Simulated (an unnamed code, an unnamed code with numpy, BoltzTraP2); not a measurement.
## KAgBr2 (invented, CuAu-ordered zincblende type): deformation potentials from strained cells

What does a small strain do to the gap and valleys of KAgBr2 (invented, CuAu-ordered zincblende type)? The cell was relaxed beforehand at this level; its volume lies 2.2 % over that of the starting entry.

Method: DFT PBE, scalar-relativistic, plane waves, PAW, in the unnamed code.

Most raw output is cut from this account.

### 1. Starting point

The structure is tetragonal, space group P-4m2 (No. 115). Conventional cell: a = 4.947 Å, b = 4.947 Å, c = 6.472 Å, α = 90.00°, β = 90.00°, γ = 90.00°. K has 4 Br at 3.18 Å nearest. Nearest to Ag lie 4 Br at 2.76 Å. Br has 2 Ag at 2.76 Å and 2 K at 3.18 Å nearest. Farther neighbours and most contacts between anions are not listed.

### 2. Tighter thresholds

The runs that follow take small differences, which need a base closer to rest than an ordinary relaxation gives.

File input.yaml:

```yaml
crystal:
  lattice:
    - [4.9469567176, 0.0, 0.0]
    - [0.0, 4.9469567176, 0.0]
    - [0.0, 0.0, 6.4723914093]
  atoms:
    - { symbol: K, position: [0.0, 0.0, 0.0] }
    - { symbol: Ag, position: [0.5, 0.5, 0.5] }
    - { symbol: Br, position: [0.0, 0.5, 0.309484749] }
    - { symbol: Br, position: [0.5, 0.0, 0.690515251] }
kpoints:
  mp_grid: { grid: [6, 6, 4] }
hamiltonian:
  xc: pbe
scf:
  occupations: { method: fixed }
output:
  forces: true
  stress: true
  eigenvalues: true
relax:
  adjacent_minimum: "off"
  f_tol: 0.001
  max_steps: 60
  cell: { stress_tol: 0.01 }
```

Started as:

```console
> dft run input.yaml --threads 2 --pin off --max-ram 5120MiB --backend cpu --events-out ev --progress --plain --runs-dir out
```

It took 5.3 s on 2 threads of AMD EPYC 9R45, shared host; peak memory 0.52 GiB; 10 s of CPU time.

Little changed from the start: no atom moved by 0.005 Å and no cell edge by 0.1 %.

Numbers from this step:

* free energy: -14698.7225 eV
* pressure: -0.003563 GPa
* energy per atom: -3674.6806 eV
* volume per atom: 39.58 Å³
* VBM k: 0.1667, 0.1667, 0
* CBM k: 0, 0, 0
* gap on the ground-state mesh: 2.198 eV
* direct gap on the ground-state mesh: 2.347 eV

### 3. Curvature at the band edges

Central differences along 13 directions give the curvature at each extremum. Two step lengths are used, which the caption names.

File input.yaml:

```yaml
crystal:
  lattice:
    - [4.9458713143, 0.0, 0.0]
    - [0.0, 4.9458713143, 0.0]
    - [0.0, 0.0, 6.4721553408]
  atoms:
    - { symbol: K, position: [0.0, 0.0, 0.0] }
    - { symbol: Ag, position: [0.5, 0.5, 0.5] }
    - { symbol: Br, position: [0.0, 0.5, 0.3096378919] }
    - { symbol: Br, position: [0.5, 0.0, 0.6903621081] }
kpoints:
  mp_grid: { grid: [6, 6, 4] }
hamiltonian:
  xc: pbe
scf:
  occupations: { method: gaussian, width: 0.01 }
  n_extra_bands: 10
output:
  eigenvalues: true
  eigenstates:
    kpoints:
      - [0.0, 0.0, 0.0]
      - [0.006297279, 0.0, 0.0]
      - [0.0, 0.006297279, 0.0]
      - [0.0, 0.0, 0.008240604]
      - [0.004452849, 0.004452849, 0.0]
      - [0.004452849, -0.004452849, 0.0]
      - [0.004452849, 0.0, 0.005826987]
      - [0.004452849, 0.0, -0.005826987]
      [... 98 more points cut here ...]
checkpoint:
  read: start.run
  write: ck
  compress: false
  write_wavefunctions: false
  write_every: 100000
```

It took 6.2 s on 2 threads; peak memory 0.59 GiB.

This step gave:

* free energy: -14698.7227 eV
* energy per atom: -3674.6807 eV
* gap: 2.196 eV
* direct gap on the ground-state mesh: 2.346 eV
* least direct gap at the extrema: 2.346 eV

Principal masses from central differences at 0.008 and 0.03 1/Å; none where several bands meet, where no mass tensor could be fitted or where the gap at the point is too small for a parabola. Band extrema:

| band | point | k1 | k2 | k3 | valleys in the zone | degeneracy | E - E_VBM (eV) | direct gap there (eV) | m1 (m_e) | m2 (m_e) | m3 (m_e) | DOS mass of one valley (m_e) | conductivity mass (m_e) | non-parabolicity (1/eV) |
| --- | --- | --- | --- | --- | --- | --- | --- | --- | --- | --- | --- | --- | --- | --- |
| conduction | Γ | 0 | 0 | 0 | 1 | 1 | 2.196 | 2.346 | 0.341 | 0.341 | 0.473 | 0.38 | 0.376 | - |
| valence | Γ-M 0.30 | 0.1519 | 0.1519 | 0 | 4 | 1 | 0 | 2.895 | 1.64 | 1.69 | 11.4 | 3.16 | 2.33 | - |

The refined gap is 2.196 eV, within a few meV of the value on the ground-state mesh.

### 4. Strained cell: uniform, +0.5 %

Uniform scaling of the cell gives the volume potentials and the stiffness against it.

The cell differs from the one that the last finished run ended in (a 4.946 → 4.971 Å, b 4.946 → 4.971 Å, c 6.472 → 6.505 Å).

File input.yaml:

```yaml
crystal:
  lattice:
    - [4.9706006708, 0.0, 0.0]
    - [0.0, 4.9706006708, 0.0]
    - [0.0, 0.0, 6.5045161175]
  atoms:
    - { symbol: K, position: [0.0, 0.0, 0.0] }
    - { symbol: Ag, position: [0.5, 0.5, 0.5] }
    - { symbol: Br, position: [0.0, 0.5, 0.3096378919] }
    - { symbol: Br, position: [0.5, 0.0, 0.6903621081] }
kpoints:
  mp_grid: { grid: [4, 4, 4] }
hamiltonian:
  xc: pbe
scf:
  occupations: { method: gaussian, width: 0.01 }
  n_extra_bands: 7
output:
  forces: true
  stress: true
  eigenvalues: true
  eigenstates:
    kpoints:
      - [0.0, 0.0, 0.0]
      - [-0.151908382, -0.151908382, 0.0]
      - [-0.151908382, 0.151908382, 0.0]
  write_potential: true
  volumetric_format: npy
relax:
  adjacent_minimum: "off"
  f_tol: 0.002
  max_steps: 30
```

Run time: 3.3 s. Hardware: 2 threads; peak memory 0.48 GiB.

No atom moved by 0.005 Å in the relaxation.

A gap read on the k-mesh alone can miss the band edges.

From the run's Fermi level; bands 1 to 21 are filled. Levels at the listed points:

| k1 | k2 | k3 | band 19 (eV) | band 20 (eV) | band 21 (eV) | band 22 (eV) | band 23 (eV) | band 24 (eV) |
| --- | --- | --- | --- | --- | --- | --- | --- | --- |
| 0 | 0 | 0 | -1.257 | -1.257 | -1.219 | 1.125 | 3.662 | 4.57 |
| -0.1519 | -0.1519 | 0 | -1.623 | -1.562 | -1.066 | 1.815 | 4.106 | 4.801 |
| -0.1519 | 0.1519 | 0 | -1.623 | -1.562 | -1.066 | 1.815 | 4.106 | 4.801 |

The pressure is -0.24 GPa.

### 5. Strained cell: uniform, -0.5 %

The opposite sign, so that central differences cancel the even orders.

The cell differs from the one that the last finished run ended in (a 4.971 → 4.921 Å, b 4.971 → 4.921 Å, c 6.505 → 6.440 Å).

Changes to input.yaml since step 4:

```diff
@@ -2,5 +2,5 @@
   lattice:
-    - [4.9706006708, 0.0, 0.0]
-    - [0.0, 4.9706006708, 0.0]
-    - [0.0, 0.0, 6.5045161175]
+    - [4.9211419577, 0.0, 0.0]
+    - [0.0, 4.9211419577, 0.0]
+    - [0.0, 0.0, 6.4397945641]
   atoms:
```

Elapsed: 2.5 s, on 2 threads; peak memory 0.47 GiB.

No atom moved by 0.005 Å in the relaxation.

From the run's Fermi level; bands 1 to 21 are filled. Levels at the listed points:

| k1 | k2 | k3 | band 19 (eV) | band 20 (eV) | band 21 (eV) | band 22 (eV) | band 23 (eV) | band 24 (eV) |
| --- | --- | --- | --- | --- | --- | --- | --- | --- |
| 0 | 0 | 0 | -1.261 | -1.261 | -1.218 | 1.131 | 3.611 | 4.603 |
| -0.1519 | -0.1519 | 0 | -1.642 | -1.576 | -1.069 | 1.84 | 4.076 | 4.87 |
| -0.1519 | 0.1519 | 0 | -1.642 | -1.576 | -1.069 | 1.84 | 4.076 | 4.87 |

The pressure is 0.26 GPa.

### 6. Strained cell: along x, +0.5 %

A stretch along x gives the potentials and stresses for that axis.

The cell differs from the one that the last finished run ended in (a 4.921 → 4.971 Å, b 4.921 → 4.946 Å, c 6.440 → 6.472 Å).

Changes to input.yaml since step 5:

```diff
@@ -2,5 +2,5 @@
   lattice:
-    - [4.9211419577, 0.0, 0.0]
-    - [0.0, 4.9211419577, 0.0]
-    - [0.0, 0.0, 6.4397945641]
+    - [4.9706006708, 0.0, 0.0]
+    - [0.0, 4.9458713143, 0.0]
+    - [0.0, 0.0, 6.4721553408]
   atoms:
```

It took 5 s on 2 threads; peak memory 0.5 GiB.

The steps of the relaxation:

| step | energy less that of the first step (eV) | largest force component (eV/Å) |
| --- | --- | --- |
| 1 | 0.0000 | 0.0175 |
| 2 | -0.0001 | 0.0074 |
| 3 | -0.0001 | 0.0013 |

The run keeps the 4 symmetry operations that it works with, so distortions that break them were not tested.

Final coordinates:

```
K Ag Br
1.0
     4.97060    0.00000    0.00000
     0.00000    4.94587    0.00000
     0.00000    0.00000    6.47216
K Ag Br
1 1 2
Cartesian
  0.0000 0.0000 -0.0040
  2.4853 2.4729 3.2332
  0.0000 2.4729 2.0109
  2.4853 0.0000 4.4682
```

From the run's Fermi level; bands 1 to 21 are filled. Levels at the listed points:

| k1 | k2 | k3 | band 19 (eV) | band 20 (eV) | band 21 (eV) | band 22 (eV) | band 23 (eV) | band 24 (eV) |
| --- | --- | --- | --- | --- | --- | --- | --- | --- |
| 0 | 0 | 0 | -1.268 | -1.256 | -1.221 | 1.125 | 3.648 | 4.575 |
| -0.1519 | -0.1519 | 0 | -1.633 | -1.569 | -1.067 | 1.82 | 4.096 | 4.821 |
| -0.1519 | 0.1519 | 0 | -1.633 | -1.569 | -1.067 | 1.82 | 4.096 | 4.821 |

From the first step to the last the energy fell by 0.000 eV, and the largest move was 0.007 Å (Br3).

### 7. Strained cell: along x, -0.5 %

The cell differs from the one that the last finished run ended in (a 4.971 → 4.921 Å).

Changes to input.yaml since step 6:

```diff
@@ -2,3 +2,3 @@
   lattice:
-    - [4.9706006708, 0.0, 0.0]
+    - [4.9211419577, 0.0, 0.0]
     - [0.0, 4.9458713143, 0.0]
```

It took 5 s on 2 threads; peak memory 0.51 GiB.

The steps of the relaxation:

| step | energy less that of the first step (eV) | largest force component (eV/Å) |
| --- | --- | --- |
| 1 | 0.0000 | 0.0165 |
| 2 | -0.0001 | 0.0073 |
| 3 | -0.0001 | 0.0007 |

Forces are held to the 4 operations that the run works with; a distortion that breaks them can't arise in this run.

The relaxed structure:

```
K Ag Br
1.0
     4.92114    0.00000    0.00000
     0.00000    4.94587    0.00000
     0.00000    0.00000    6.47216
K Ag Br
1 1 2
Cartesian
  0.0000 0.0000 0.0042
  2.4606 2.4729 3.2397
  0.0000 2.4729 1.9978
  2.4606 0.0000 4.4666
```

From the run's Fermi level; bands 1 to 21 are filled. Levels at the listed points:

| k1 | k2 | k3 | band 19 (eV) | band 20 (eV) | band 21 (eV) | band 22 (eV) | band 23 (eV) | band 24 (eV) |
| --- | --- | --- | --- | --- | --- | --- | --- | --- |
| 0 | 0 | 0 | -1.265 | -1.252 | -1.218 | 1.129 | 3.624 | 4.599 |
| -0.1519 | -0.1519 | 0 | -1.635 | -1.569 | -1.071 | 1.832 | 4.084 | 4.849 |
| -0.1519 | 0.1519 | 0 | -1.635 | -1.569 | -1.071 | 1.832 | 4.084 | 4.849 |

### 8. Strained cell: along z, +0.5 %

A stretch along z gives the potentials and stresses for that axis.

The cell differs from the one that the last finished run ended in (a 4.921 → 4.946 Å, c 6.472 → 6.505 Å).

Changes to input.yaml since step 7:

```diff
@@ -2,5 +2,5 @@
   lattice:
-    - [4.9211419577, 0.0, 0.0]
+    - [4.9458713143, 0.0, 0.0]
     - [0.0, 4.9458713143, 0.0]
-    - [0.0, 0.0, 6.4721553408]
+    - [0.0, 0.0, 6.5045161175]
   atoms:
```

Elapsed: 2.3 s, on 2 threads; peak memory 0.48 GiB.

From the run's Fermi level; bands 1 to 21 are filled. Levels at the listed points:

| k1 | k2 | k3 | band 19 (eV) | band 20 (eV) | band 21 (eV) | band 22 (eV) | band 23 (eV) | band 24 (eV) |
| --- | --- | --- | --- | --- | --- | --- | --- | --- |
| 0 | 0 | 0 | -1.252 | -1.252 | -1.214 | 1.131 | 3.64 | 4.596 |
| -0.1519 | -0.1519 | 0 | -1.623 | -1.559 | -1.068 | 1.828 | 4.096 | 4.831 |
| -0.1519 | 0.1519 | 0 | -1.623 | -1.559 | -1.068 | 1.828 | 4.096 | 4.831 |

### 9. Strained cell: along z, -0.5 %

The cell differs from the one that the last finished run ended in (c 6.505 → 6.440 Å).

Changes to input.yaml since step 8:

```diff
@@ -4,3 +4,3 @@
     - [0.0, 4.9458713143, 0.0]
-    - [0.0, 0.0, 6.5045161175]
+    - [0.0, 0.0, 6.4397945641]
   atoms:
```

Run time: 2.4 s. Hardware: 2 threads; peak memory 0.48 GiB.

From the run's Fermi level; bands 1 to 21 are filled. Levels at the listed points:

| k1 | k2 | k3 | band 19 (eV) | band 20 (eV) | band 21 (eV) | band 22 (eV) | band 23 (eV) | band 24 (eV) |
| --- | --- | --- | --- | --- | --- | --- | --- | --- |
| 0 | 0 | 0 | -1.264 | -1.264 | -1.221 | 1.126 | 3.636 | 4.582 |
| -0.1519 | -0.1519 | 0 | -1.64 | -1.576 | -1.066 | 1.828 | 4.089 | 4.843 |
| -0.1519 | 0.1519 | 0 | -1.64 | -1.576 | -1.066 | 1.828 | 4.089 | 4.843 |

### 10. Deformation potentials

Levels of different cells share no zero. Differences between bands need none; single edges are taken against the potential at the nuclei and a deep semicore band.

This step: DFT PBE, scalar-relativistic, plane waves, PAW (unnamed code with numpy post-processing).

Numbers from this step:

* modulus for uniform scaling (Voigt): 16.5 GPa
* conduction volume potential: -1.79 eV, from the deepest semicore band
* valence volume potential: -1.474 eV, from the deepest semicore band
* longitudinal constants: 24.3, 24.3, 14.2 GPa, along x, y and z of the run's Cartesian frame, ions relaxed
* effective acoustic potentials: 1.71, 1.68 eV, electrons and holes, as the scattering model takes them: the volume part, with a shear part where a uniaxial potential or b and d were obtained; below cubic symmetry the r.m.s. over the strain directions that were run, each counted once
* bulk modulus: 13.9 GPa
* volume deformation potential of the gap: -0.316 eV, dE_gap/dlnV
* pressure coefficient of the gap: -85.5 meV/GPa

Central differences at +-0.005; hydro per unit volume strain; mean over a degenerate set; potential at the nuclei: smooth potential under a Gaussian of 0.2 Å, mean over atoms; neither reference gives absolute potentials. Deformation, by row:

| strain | band | point | kx (Å⁻¹) | ky (Å⁻¹) | kz (Å⁻¹) | dE/d(strain), from the electrostatic potential at the nuclei (eV) | the same from the deepest semicore band (eV) | lowest branch less the mean (eV) | highest branch less the mean (eV) |
| --- | --- | --- | --- | --- | --- | --- | --- | --- | --- |
| hydro | conduction | Γ | 0 | 0 | 0 | -1.318 | -1.79 | - | - |
| hydro | valence | Γ-M 0.30 | -0.193 | -0.193 | 0 | -1.002 | -1.474 | - | - |
| xx | conduction | Γ | 0 | 0 | 0 | -1.773 | -1.943 | - | - |
| xx | valence | Γ-M 0.30 | -0.193 | -0.193 | 0 | -0.85 | -1.021 | - | - |
| zz | conduction | Γ | 0 | 0 | 0 | -0.274 | -1.431 | - | - |
| zz | valence | Γ-M 0.30 | -0.193 | -0.193 | 0 | -0.984 | -2.142 | - | - |

One per cent more volume, by uniform scaling, moves the gap of 2.20 eV by -3 meV.

### 11. Results

| Property | Result |
| --- | --- |
| modulus for uniform scaling (Voigt) | 16.5 GPa |
| conduction volume potential | -1.79 eV, from the deepest semicore band |
| valence volume potential | -1.474 eV, from the deepest semicore band |
| longitudinal constants | 24.3, 24.3, 14.2 GPa, along x, y and z of the run's Cartesian frame, ions relaxed |
| effective acoustic potentials | 1.71, 1.68 eV, electrons and holes, as the scattering model takes them: the volume part, with a shear part where a uniaxial potential or b and d were obtained; below cubic symmetry the r.m.s. over the strain directions that were run, each counted once |
| bulk modulus | 13.9 GPa |
| volume deformation potential of the gap | -0.316 eV, dE_gap/dlnV |
| pressure coefficient of the gap | -85.5 meV/GPa |

The gap changes by -0.32 eV per unit of uniform volume strain, and by -86 meV per GPa of hydrostatic pressure. Uniform shrinking of the cell opens the gap. Pressure strains the axes unevenly, so the pressure coefficient follows from the strain along each axis and is not the volume potential over the bulk modulus. Differences between bands need no reference. Shifts of a single edge depend on the reference, and neither one used here is absolute. Spin–orbit coupling is left out, which can shift and split bands of the heavier elements. The structure was built on a prototype and is not known to exist; its stability against other structures was not tested. Below cubic symmetry pressure strains the axes unequally, so the pressure coefficient is built from the potentials along the axes and differs from −a/B.

[Launcher and loader lines and one remark on files are left out of these logs.]

[Logs are printed without paths, hosts, clocks, repeated set-up lines and the standing remarks that a program may print on its own settings, such as how far it seeks lower states.]

[Hosts, paths, dates, database ids (printed as entryN), source tags and the programs' standing remarks are cut or masked in the printed files.]
